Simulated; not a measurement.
Computed results, one entry a study.

```
Lattice dynamics of AlP (model cell, started as CsCl type)
1.0
     3.12096    0.00000    0.00000
     0.00000    3.12096    0.00000
     0.00000    0.00000    3.12096
Al P
1 1
Direct
  0.00000 0.00000 0.00000
  0.50000 0.50000 0.50000
# method: DFT PBE, scalar-relativistic, plane waves, PAW
# program: unnamed code
# settings of one run: cutoff 420 eV, 12×12×12 k-mesh, 4×4×4 q-mesh, Methfessel-Paxton occupations, smearing width 0.15 eV
# cost: 2 runs, 74 s in all on 4 threads of Arm Neoverse V2, shared host (the runs of this entry)
# notes: The structure was built from a prototype and need not be the compound’s stable phase. The program’s warnings: vibrations at or below zero. With no gap, or one that is small against the smearing, the frequencies hang on the k mesh and the smearing, most of all near Kohn anomalies. The starting cell was built on a prototype and not taken from a measurement, so the phase need not exist. These are harmonic frequencies at zero temperature: anharmonic shifts, linewidths and thermal expansion are left out.
# space group (within 0.01 Å): Pm-3m
# volume per atom: 15.2 Å³
# electronic character: no gap on this mesh
# highest optical mode at the zone centre (no LO-TO term): 152 cm⁻¹
# lowest optical zone-centre mode: 152 cm⁻¹
# lowest mode on the q mesh (acoustic modes at Γ apart): -268 cm⁻¹
# highest frequency on the path or at a solved wavevector: 227 cm⁻¹
# imaginary modes on the 4×4×4 q mesh: yes
```

[Logs are printed without paths, hosts, clocks, repeated set-up lines and the standing remarks that a program may print on its own settings, such as how far it seeks lower states.]

[Hosts, paths, dates, database ids (printed as entryN), source tags and the programs' standing remarks are cut or masked in the printed files.]
